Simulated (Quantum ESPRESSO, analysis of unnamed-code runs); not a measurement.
**BN (F-43m):H_i (10-fold void) (0), modes by finite differences (Quantum ESPRESSO)**

Aim: the highest vibrational modes at H_i (10-fold void) in BN (F-43m), charge 0, from forces under small displacements. Model: a cell of 128 host atoms with 1 H put in.

Calculated with Quantum ESPRESSO 7.5; Quantum ESPRESSO plane-wave DFT, PBE, GBRV 1.5 PBE potentials; relaxation and finite-displacement force constants of a defect supercell.

## (1) The structure

The cell holds 129 atoms: 64 B, 64 N and 1 H. Cell: a = 10.251 Å, b = 10.251 Å, c = 10.251 Å, α = 60.0°, β = 60.0°, γ = 60.0°. It derives from BN. Nearest the centre at fractional (0.188, 0.688, 0.688): H129 at 0.03 Å, B55 at 1.55 Å, B31 at 1.57 Å, B61 at 1.58 Å, B63 at 1.59 Å, N56 at 1.79 Å, N30 at 1.79 Å, N62 at 1.81 Å.

The host's cell was relaxed beforehand at this level; the supercell's shortest repeat is 10.3 Å, and it is sampled at the zone centre.

## (2) Relaxation

Harmonic modes want a structure without forces; the start is slightly displaced and has no symmetry.

The input, pw.in:

```
&CONTROL
  calculation = 'relax'
  prefix = 'pwscf'
  outdir = './tmp'
  pseudo_dir = './pseudo'
  tprnfor = .true.
  disk_io = 'low'
  nstep = 90
  forc_conv_thr = 0.00047
  etot_conv_thr = 0.0001
/
&SYSTEM
  ibrav = 0
  nat = 129
  ntyp = 3
  ecutwfc = 45
  ecutrho = 360
  nbnd = 265
  occupations = 'smearing'
  smearing = 'fd'
  degauss = 0.00073499
  nspin = 2
  starting_magnetization(1) = 0.1667
  starting_magnetization(2) = 0.1
  starting_magnetization(3) = 0.5
  tot_magnetization = 1
  nosym = .true.
/
&ELECTRONS
  conv_thr = 1d-07
  electron_maxstep = 100
  mixing_beta = 0.3
/
&IONS
  ion_dynamics = 'bfgs'
/
ATOMIC_SPECIES
B     10.8100 b_pbe_v1.4.uspp.F.UPF
N     14.0070 n_pbe_v1.2.uspp.F.UPF
H      1.0080 h_pbe_v1.4.uspp.F.UPF
CELL_PARAMETERS angstrom
   0.0000000000    7.2487577821    7.2487577821
   7.2487577821    0.0000000000    7.2487577821
   7.2487577821    7.2487577821    0.0000000000
ATOMIC_POSITIONS crystal
B      0.0000241878   -0.0005914668    0.0005940123
N      0.0619250130    0.0610229528    0.0621341276
[... 2 atom lines left out ...]
B     -0.0011020517    0.0010415203    0.4991766155
N      0.0599163158    0.0641367308    0.5623020741
B     -0.0012726836   -0.0025384557    0.7486042173
[... 9 atom lines left out ...]
B      0.0035221345    0.4980552248    0.0006173676
N      0.0644146329    0.5617787224    0.0607395650
[... 3 atom lines left out ...]
N      0.0629259664    0.5616680413    0.5608752732
B     -0.0011144009    0.4983755983    0.7534842318
N      0.0619300327    0.5589470131    0.8144086175
B      0.0016791476    0.7509220187   -0.0018804654
[... 3 atom lines left out ...]
B     -0.0009604794    0.7509366378    0.4986551179
N      0.0648412261    0.8115102230    0.5625718655
B      0.0003648781    0.7489318230    0.7510182161
N      0.0620094226    0.8141977822    0.8129794040
[... 2 atom lines left out ...]
B      0.2512922704   -0.0030133718    0.2533528496
[... 1 atom line left out ...]
B      0.2506962628    0.0007573579    0.4988776015
[... 9 atom lines left out ...]
B      0.2502931206    0.2519802070    0.7476889771
N      0.3121879518    0.3111704640    0.8127061188
B      0.2506264010    0.5019748777   -0.0032704234
[... 3 atom lines left out ...]
B      0.2523029321    0.5011198423    0.4960274454
N      0.3124528875    0.5632451486    0.5603658550
B      0.2468237816    0.5027447199    0.7501673767
N      0.3120923023    0.5644284963    0.8092635847
[... 3 atom lines left out ...]
N      0.3132915094    0.8116385674    0.3123120706
B      0.2505827897    0.7507210529    0.4983660765
N      0.3126786294    0.8123673541    0.5620079852
B      0.2498826726    0.7509090498    0.7515255224
N      0.3126356777    0.8143292037    0.8095045867
[... 14 atom lines left out ...]
B      0.4973822608    0.2544550934    0.7497356129
[... 5 atom lines left out ...]
B      0.4974557858    0.5001178418    0.5026417204
N      0.5648061949    0.5605199851    0.5625334058
B      0.4999347535    0.5001447089    0.7499546169
[... 5 atom lines left out ...]
B      0.4971631303    0.7533550234    0.4974285786
[... 27 atom lines left out ...]
B      0.7520272375    0.7491977426    0.0018442032
[... 6 atom lines left out ...]
N      0.8126210147    0.8099973768    0.8126197615
H      0.1885711779    0.6886735196    0.6886277863
K_POINTS gamma
```

Run with:

```bash
OMP_NUM_THREADS=1 mpirun -n 4 pw.x -in pw.in > pw.out
```

What it wrote:

```text
[shortened: banners, details of potentials and solvers, and blank lines are left out]
     gamma-point specific algorithms are used
     one sub-group per band group will be used
     scalapack distributed-memory algorithm (size of sub-group:  2*  2 procs)
     bravais-lattice index     =            0
     lattice parameter (alat)  =      19.3721  a.u.
     unit-cell volume          =    5140.6420 (a.u.)^3
     number of atoms/cell      =          129
     number of atomic types    =            3
     number of electrons       =       513.00 (up: 257.00, down: 256.00)
     number of Kohn-Sham states=          265
     kinetic-energy cutoff     =      45.0000  Ry
     charge density cutoff     =     360.0000  Ry
     scf convergence threshold =      1.0E-07
     mixing beta               =       0.3000
     number of iterations used =            8  plain     mixing
     energy convergence thresh.=      1.0E-04
     force convergence thresh. =      4.7E-04
     Exchange-correlation=  SLA  PW   PBX  PBC
                           (   1   4   3   4   0   0   0)
     nstep                     =           90
     crystal axes: (cart. coord. in units of alat)
               a(1) = (   0.000000   0.707107   0.707107 )
               a(2) = (   0.707107   0.000000   0.707107 )
               a(3) = (   0.707107   0.707107   0.000000 )
     PseudoPot. # 1 for B  read from file:
     b_pbe_v1.4.uspp.F.UPF
     Pseudo is Ultrasoft + core correction, Zval =  3.0
     PseudoPot. # 2 for N  read from file:
     n_pbe_v1.2.uspp.F.UPF
     Pseudo is Ultrasoft + core correction, Zval =  5.0
     PseudoPot. # 3 for H  read from file:
     h_pbe_v1.4.uspp.F.UPF
     Pseudo is Ultrasoft, Zval =  1.0
     atomic species   valence    mass     pseudopotential
     B                 3.00    10.81000     B ( 1.00)
     N                 5.00    14.00700     N ( 1.00)
     H                 1.00     1.00800     H ( 1.00)
     Starting magnetic structure
     atomic species   magnetization
     B               0.167
     N               0.100
     H               0.500
     No symmetry found
     site n.     atom                  positions (alat units)
         1        B      tau(   1) = (   0.0000018   0.0004371  -0.0004011  )
         2        N      tau(   2) = (   0.0870852   0.0877231   0.0869373  )
         3        B      tau(   3) = (   0.1768647   0.1787377  -0.0007202  )
         4        N      tau(   4) = (   0.2642571   0.2658818   0.0889106  )
[...]
number of k points=     1  Fermi-Dirac smearing, width (Ry)=  0.0007
                       cart. coord. in units 2pi/alat
        k(    1) = (   0.0000000   0.0000000   0.0000000), wk =   1.0000000
     Dense  grid:   296526 G-vectors     FFT dimensions: ( 120, 120, 120)
     Smooth grid:   105016 G-vectors     FFT dimensions: (  90,  90,  90)
     Generating pointlists ...
     new r_m :   0.0611 (alat units)  1.1835 (a.u.) for type    1
     new r_m :   0.0611 (alat units)  1.1835 (a.u.) for type    2
     new r_m :   0.0626 (alat units)  1.2135 (a.u.) for type    3
     starting charge     512.9814, renormalised to     513.0000
     Self-consistent Calculation
     iteration #  1     ecut=    45.00 Ry     beta= 0.30
     total energy              =   -1708.58826957 Ry
     estimated scf accuracy    <      14.92601184 Ry
     total magnetization       =     1.00 Bohr mag/cell
     absolute magnetization    =     1.77 Bohr mag/cell
     iteration #  2     ecut=    45.00 Ry     beta= 0.30
     total energy              =   -1709.22556115 Ry
     estimated scf accuracy    <       2.80313237 Ry
     total magnetization       =     1.00 Bohr mag/cell
[...]
[... 62 further cycles ...]
[...]
iteration #  5     ecut=    45.00 Ry     beta= 0.30
     total energy              =   -1709.90593130 Ry
     estimated scf accuracy    <          2.7E-09 Ry
     total magnetization       =     1.00 Bohr mag/cell
     absolute magnetization    =     1.08 Bohr mag/cell
     iteration #  6     ecut=    45.00 Ry     beta= 0.30
     Magnetic moment per site  (integrated on atomic sphere of radius R)
     atom   1 (R=0.061)  charge=  0.9546  magn=  0.0001
     atom   2 (R=0.061)  charge=  3.0837  magn=  0.0001
     atom   3 (R=0.061)  charge=  0.9546  magn=  0.0001
     atom   4 (R=0.061)  charge=  3.0849  magn=  0.0003
[...]
End of self-consistent calculation
 ------ SPIN UP ------------
          k = 0.0000 0.0000 0.0000 ( 13115 PWs)   bands (ev):
    -9.0871  -7.7691  -7.6029  -7.6028  -7.6027  -7.5848  -7.5846  -7.5844
    -7.5802  -7.1822  -7.1208  -7.1207  -7.1023  -7.1021  -7.1020  -5.5196
    -5.4486  -5.4485  -5.4424  -5.4422  -5.4421  -5.4223  -5.4221  -5.4219
    -5.4066  -5.4063  -5.4062  -4.8815  -4.8814  -4.8814  -4.8544  -4.5275
[...]
17.8302
 ------ SPIN DOWN ----------
          k = 0.0000 0.0000 0.0000 ( 13115 PWs)   bands (ev):
    -9.0679  -7.6741  -7.5913  -7.5913  -7.5911  -7.5818  -7.5816  -7.5815
    -7.5782  -7.1512  -7.1131  -7.1129  -7.0959  -7.0957  -7.0956  -5.4714
    -5.4365  -5.4364  -5.4250  -5.4248  -5.4247  -5.4201  -5.4200  -5.4198
    -5.4018  -5.4016  -5.4014  -4.8714  -4.8714  -4.8714  -4.8490  -4.4818
[...]
17.8415
     the spin up/dw Fermi energies are    14.5504   12.8549 ev
!    total energy              =   -1709.90593130 Ry
     estimated scf accuracy    <          2.2E-10 Ry
     smearing contrib. (-TS)   =       0.00000000 Ry
     internal energy E=F+TS    =   -1709.90593130 Ry
     The total energy is F=E-TS. E is the sum of the following terms:
     one-electron contribution =     289.90033624 Ry
     hartree contribution      =     232.30881676 Ry
     xc contribution           =    -547.90729247 Ry
     ewald contribution        =   -1684.20779184 Ry
     total magnetization       =     1.00 Bohr mag/cell
     absolute magnetization    =     1.08 Bohr mag/cell
     convergence has been achieved in   6 iterations
     Forces acting on atoms (cartesian axes, Ry/au):
     atom    1 type  1   force =     0.00001012   -0.00015651   -0.00000264
     atom    2 type  2   force =    -0.00002125   -0.00011811    0.00004171
     atom    3 type  1   force =    -0.00003384   -0.00016008    0.00012158
     atom    4 type  2   force =    -0.00006032    0.00002371    0.00002095
[...]
Total force =     0.002018     Total SCF correction =     0.000027
     Energy error            =      1.0E-05 Ry
     Gradient error          =      4.9E-04 Ry/Bohr
     number of scf cycles    =  10
     number of bfgs steps    =   9
     energy             old  =   -1709.9059212266 Ry
     energy             new  =   -1709.9059313040 Ry
     CASE: energy            _new < energy            _old
     new trust radius        =       0.0028588560 bohr
     new conv_thr            =       0.0000000010 Ry
ATOMIC_POSITIONS (crystal)
B                0.0000060064       -0.0000815221       -0.0001439039
N                0.0625171176        0.0623776872        0.0622998439
B               -0.0000112929       -0.0000702666        0.2497297732
N                0.0624804153        0.0627330875        0.3119691794
[...]
Generating pointlists ...
     Self-consistent Calculation
     iteration #  1     ecut=    45.00 Ry     beta= 0.30
     total energy              =   -1709.90593684 Ry
     estimated scf accuracy    <       0.00000172 Ry
     total magnetization       =     1.00 Bohr mag/cell
     absolute magnetization    =     1.08 Bohr mag/cell
     iteration #  2     ecut=    45.00 Ry     beta= 0.30
     total energy              =   -1709.90593673 Ry
     estimated scf accuracy    <       0.00000063 Ry
     total magnetization       =     1.00 Bohr mag/cell
[...]
iteration #  5     ecut=    45.00 Ry     beta= 0.30
     total energy              =   -1709.90593681 Ry
     estimated scf accuracy    <          1.6E-09 Ry
     total magnetization       =     1.00 Bohr mag/cell
     absolute magnetization    =     1.08 Bohr mag/cell
     iteration #  6     ecut=    45.00 Ry     beta= 0.30
     Magnetic moment per site  (integrated on atomic sphere of radius R)
     atom   1 (R=0.061)  charge=  0.9546  magn=  0.0001
     atom   2 (R=0.061)  charge=  3.0837  magn=  0.0001
     atom   3 (R=0.061)  charge=  0.9546  magn=  0.0001
     atom   4 (R=0.061)  charge=  3.0849  magn=  0.0003
[...]
End of self-consistent calculation
 ------ SPIN UP ------------
          k = 0.0000 0.0000 0.0000 ( 13115 PWs)   bands (ev):
    -9.0871  -7.7686  -7.6030  -7.6029  -7.6028  -7.5848  -7.5847  -7.5847
    -7.5800  -7.1817  -7.1210  -7.1210  -7.1023  -7.1021  -7.1020  -5.5193
    -5.4487  -5.4486  -5.4420  -5.4419  -5.4418  -5.4225  -5.4224  -5.4224
    -5.4065  -5.4063  -5.4062  -4.8815  -4.8814  -4.8814  -4.8544  -4.5273
[...]
17.8300
 ------ SPIN DOWN ----------
          k = 0.0000 0.0000 0.0000 ( 13115 PWs)   bands (ev):
    -9.0678  -7.6736  -7.5914  -7.5913  -7.5912  -7.5819  -7.5818  -7.5817
    -7.5780  -7.1507  -7.1133  -7.1132  -7.0959  -7.0957  -7.0956  -5.4711
    -5.4367  -5.4366  -5.4246  -5.4246  -5.4244  -5.4204  -5.4203  -5.4202
    -5.4017  -5.4016  -5.4014  -4.8714  -4.8714  -4.8714  -4.8489  -4.4816
[...]
17.8413
     the spin up/dw Fermi energies are    14.5502   12.8547 ev
!    total energy              =   -1709.90593682 Ry
     estimated scf accuracy    <          1.1E-10 Ry
     smearing contrib. (-TS)   =       0.00000000 Ry
     internal energy E=F+TS    =   -1709.90593682 Ry
     The total energy is F=E-TS. E is the sum of the following terms:
     one-electron contribution =     289.90064394 Ry
     hartree contribution      =     232.30868760 Ry
     xc contribution           =    -547.90728047 Ry
     ewald contribution        =   -1684.20798788 Ry
     total magnetization       =     1.00 Bohr mag/cell
     absolute magnetization    =     1.08 Bohr mag/cell
     convergence has been achieved in   6 iterations
     Forces acting on atoms (cartesian axes, Ry/au):
     atom    1 type  1   force =     0.00010319   -0.00009941   -0.00001609
     atom    2 type  2   force =     0.00002626   -0.00002278   -0.00000792
     atom    3 type  1   force =    -0.00000892   -0.00012035    0.00002403
     atom    4 type  2   force =     0.00000089   -0.00004408   -0.00005842
[...]
Total force =     0.001405     Total SCF correction =     0.000022
     Energy error            =      5.5E-06 Ry
     Gradient error          =      3.2E-04 Ry/Bohr
     bfgs converged in  11 scf cycles and  10 bfgs steps
     (criteria: energy <  1.0E-04 Ry, force <  4.7E-04 Ry/Bohr)
     End of BFGS Geometry Optimization
     Final energy             =   -1709.9059368155 Ry
Begin final coordinates
ATOMIC_POSITIONS (crystal)
B                0.0000060064       -0.0000815221       -0.0001439039
N                0.0625171176        0.0623776872        0.0622998439
B               -0.0000112929       -0.0000702666        0.2497297732
N                0.0624804153        0.0627330875        0.3119691794
[...]
End final coordinates
   JOB DONE.
```

The job ended after 15 min (4 MPI ranks of Arm Neoverse V1, shared host; peak memory 1.9 GiB).

Step by step:

```csv
step,energy less that of the first step (eV)
0,0.0000
1,-1.1770
2,-1.3007
3,-1.3316
4,-1.3421
5,-1.3446
6,-1.3459
7,-1.3465
8,-1.3467
9,-1.3469
10,-1.3470
```

The atoms that moved most (Å):

```csv
atom,dx,dy,dz,length
N56,0.007,0.059,-0.012,0.061
N84,0.025,0.048,0.009,0.054
N30,0.005,-0.053,-0.010,0.054
B7,0.037,0.016,0.029,0.050
B79,-0.035,0.022,-0.014,0.043
B69,-0.030,-0.024,0.017,0.042
B93,-0.011,0.040,0.007,0.042
B43,0.030,-0.015,0.025,0.041
```

From the first step to the last the energy fell by 1.347 eV, and the largest move was 0.06 Å (N56).

## (3) Displaced atoms

Forces at +u and −u give one row of force constants by a central difference; the threshold is tighter, since small differences of forces are read.

5 atoms, the light atom and those nearest to it (B31, B55, B61, B63 and H129) are moved by ±0.015 Å along x, y and z, one at a time: 30 runs. The first:

The input, pw.in:

```
&CONTROL
  calculation = 'scf'
  prefix = 'pwscf'
  outdir = './tmp'
  pseudo_dir = './pseudo'
  tprnfor = .true.
  disk_io = 'low'
/
&SYSTEM
  ibrav = 0
  nat = 129
  ntyp = 3
  ecutwfc = 45
  ecutrho = 360
  nbnd = 265
  occupations = 'smearing'
  smearing = 'fd'
  degauss = 0.00073499
  nspin = 2
  starting_magnetization(1) = 0.1667
  starting_magnetization(2) = 0.1
  starting_magnetization(3) = 0.5
  tot_magnetization = 1
  nosym = .true.
/
&ELECTRONS
  conv_thr = 3d-09
  electron_maxstep = 100
  mixing_beta = 0.3
  startingpot = 'file'
  startingwfc = 'file'
/
ATOMIC_SPECIES
B     10.8100 b_pbe_v1.4.uspp.F.UPF
N     14.0070 n_pbe_v1.2.uspp.F.UPF
H      1.0080 h_pbe_v1.4.uspp.F.UPF
CELL_PARAMETERS angstrom
   0.0000000000    7.2487577821    7.2487577821
   7.2487577821    0.0000000000    7.2487577821
   7.2487577821    7.2487577821    0.0000000000
ATOMIC_POSITIONS crystal
B      0.0000060064   -0.0000815221   -0.0001439039
N      0.0625171176    0.0623776872    0.0622998439
[... 28 atom lines left out ...]
B     -0.0023556368    0.7513867273    0.7512613732
N      0.0601589753    0.8147461210    0.8146497199
[... 22 atom lines left out ...]
B      0.2504417945    0.4985949689    0.7502026725
[... 5 atom lines left out ...]
B      0.2504544897    0.7503199243    0.4985007919
[... 1 atom line left out ...]
B      0.2504644417    0.7503459319    0.7502363460
[... 65 atom lines left out ...]
H      0.1875934005    0.6875790585    0.6874048740
K_POINTS gamma
```

What it wrote:

```text
[shortened: banners, details of potentials and solvers, and blank lines are left out]
[banner, memory and clock lines left out]
     gamma-point specific algorithms are used
     one sub-group per band group will be used
     bravais-lattice index     =            0
     lattice parameter (alat)  =      19.3721  a.u.
     unit-cell volume          =    5140.6420 (a.u.)^3
     number of atoms/cell      =          129
     number of atomic types    =            3
     number of electrons       =       513.00 (up: 257.00, down: 256.00)
     number of Kohn-Sham states=          265
     kinetic-energy cutoff     =      45.0000  Ry
     charge density cutoff     =     360.0000  Ry
     scf convergence threshold =      3.0E-09
     mixing beta               =       0.3000
     number of iterations used =            8  plain     mixing
     Exchange-correlation=  SLA  PW   PBX  PBC
                           (   1   4   3   4   0   0   0)
     crystal axes: (cart. coord. in units of alat)
[...]
total energy              =   -1709.90548685 Ry
     estimated scf accuracy    <       0.00212218 Ry
     total magnetization       =     1.00 Bohr mag/cell
[...]
iteration #  9     ecut=    45.00 Ry     beta= 0.30
[...]
k = 0.0000 0.0000 0.0000 ( 13115 PWs)   bands (ev):
    -9.0866  -7.7629  -7.6079  -7.6015  -7.6001  -7.5858  -7.5855  -7.5845
[...]
k = 0.0000 0.0000 0.0000 ( 13115 PWs)   bands (ev):
    -9.0676  -7.6694  -7.5965  -7.5905  -7.5887  -7.5825  -7.5821  -7.5815
[...]
the spin up/dw Fermi energies are    14.5513   12.8557 ev
!    total energy              =   -1709.90570312 Ry
     estimated scf accuracy    <          3.2E-10 Ry
[...]
total magnetization       =     1.00 Bohr mag/cell
     absolute magnetization    =     1.08 Bohr mag/cell
     convergence has been achieved in   9 iterations
     Forces acting on atoms (cartesian axes, Ry/au):
     atom    1 type  1   force =     0.00019742   -0.00004297    0.00004050
[...]
Total force =     0.018748     Total SCF correction =     0.000027
```

Run time: 93 s. Hardware: 4 MPI ranks; peak memory 1.4 GiB; 6.2 min of CPU time.

Force on H129 when it is itself moved (eV/Å):

```csv
move,Fx,Fy,Fz
−x,0.0673,-0.0050,-0.0075
+x,-0.0840,-0.0054,-0.0078
−y,-0.0082,0.0704,-0.0074
+y,-0.0086,-0.0809,-0.0079
−z,-0.0082,-0.0050,0.0680
+z,-0.0085,-0.0055,-0.0833
```

The 30 runs took 46 min together.

## (4) The modes

The force constants among the moved atoms are symmetrised, corrected on the diagonal by the sum over all atoms, weighted by the masses and diagonalised.

Frequencies (cm⁻¹): 778, 778, 778, 792, 792, 793, 841, 841, 842, 894, 894, 979, 1189, 1190, 1194.

The highest, neighbours within 1.3 cm⁻¹ together:

```csv
mode (cm⁻¹),modes,mostly on,share
1194,1,H129,0.92
1190,2,H129,0.92
979,1,4 B atoms,1.00
894,2,4 B atoms,1.00
842,3,4 B atoms,0.94
792,3,4 B atoms,1.00
```

With one mass changed (modes that lie mostly on that atom and can be followed):

```csv
atom,new mass (u),mode (cm⁻¹),with the new mass (cm⁻¹),old over new
H129,2.014,1194,926,1.290
H129,2.014,1190,925,1.287
H129,2.014,1189,925,1.286
```

## (5) Summary of results

| Property | Result |
| --- | --- |
| atoms displaced | 5 |
| highest modes | 1194, 1190 (2 modes), 979, 894 (2 modes) cm⁻¹ |
| highest mode lies on | H129, share 0.92 |

**Reading.** The highest mode lies at 1194 cm⁻¹, with a share of 0.92 on H129. In the relaxed cell the nearest neighbours of H129 are B63 at 1.58 Å, B61 at 1.58 Å and B31 at 1.58 Å. Whether the electrons beyond those of H⁺ bind to the hydrogen or fill the cell's lowest conduction state wasn't tested here. A mass of 2.01 u on H129 moves the 1194 cm⁻¹ mode to 926 cm⁻¹, a ratio of 1.290 against 1.414 for the atom alone on a fixed wall. The host's spectrum isn't part of this session; modes inside it are discrete here only because the other atoms are held. The runs told in this session's steps took 61 min of wall time together, on 4 MPI ranks. Limits: harmonic modes at zero temperature, one cell at the zone centre, and PBE's own bond lengths, which move frequencies by a few per cent; hydrogen in a bridge or a short hydrogen bond is strongly anharmonic, and modes on the outer displaced atoms depend on the cut.

[Logs are printed without paths, hosts, clocks, repeated set-up lines and the standing remarks that a program may print on its own settings, such as how far it seeks lower states.]

[Hosts, paths, dates, database ids (printed as entryN), source tags and the programs' standing remarks are cut or masked in the printed files.]
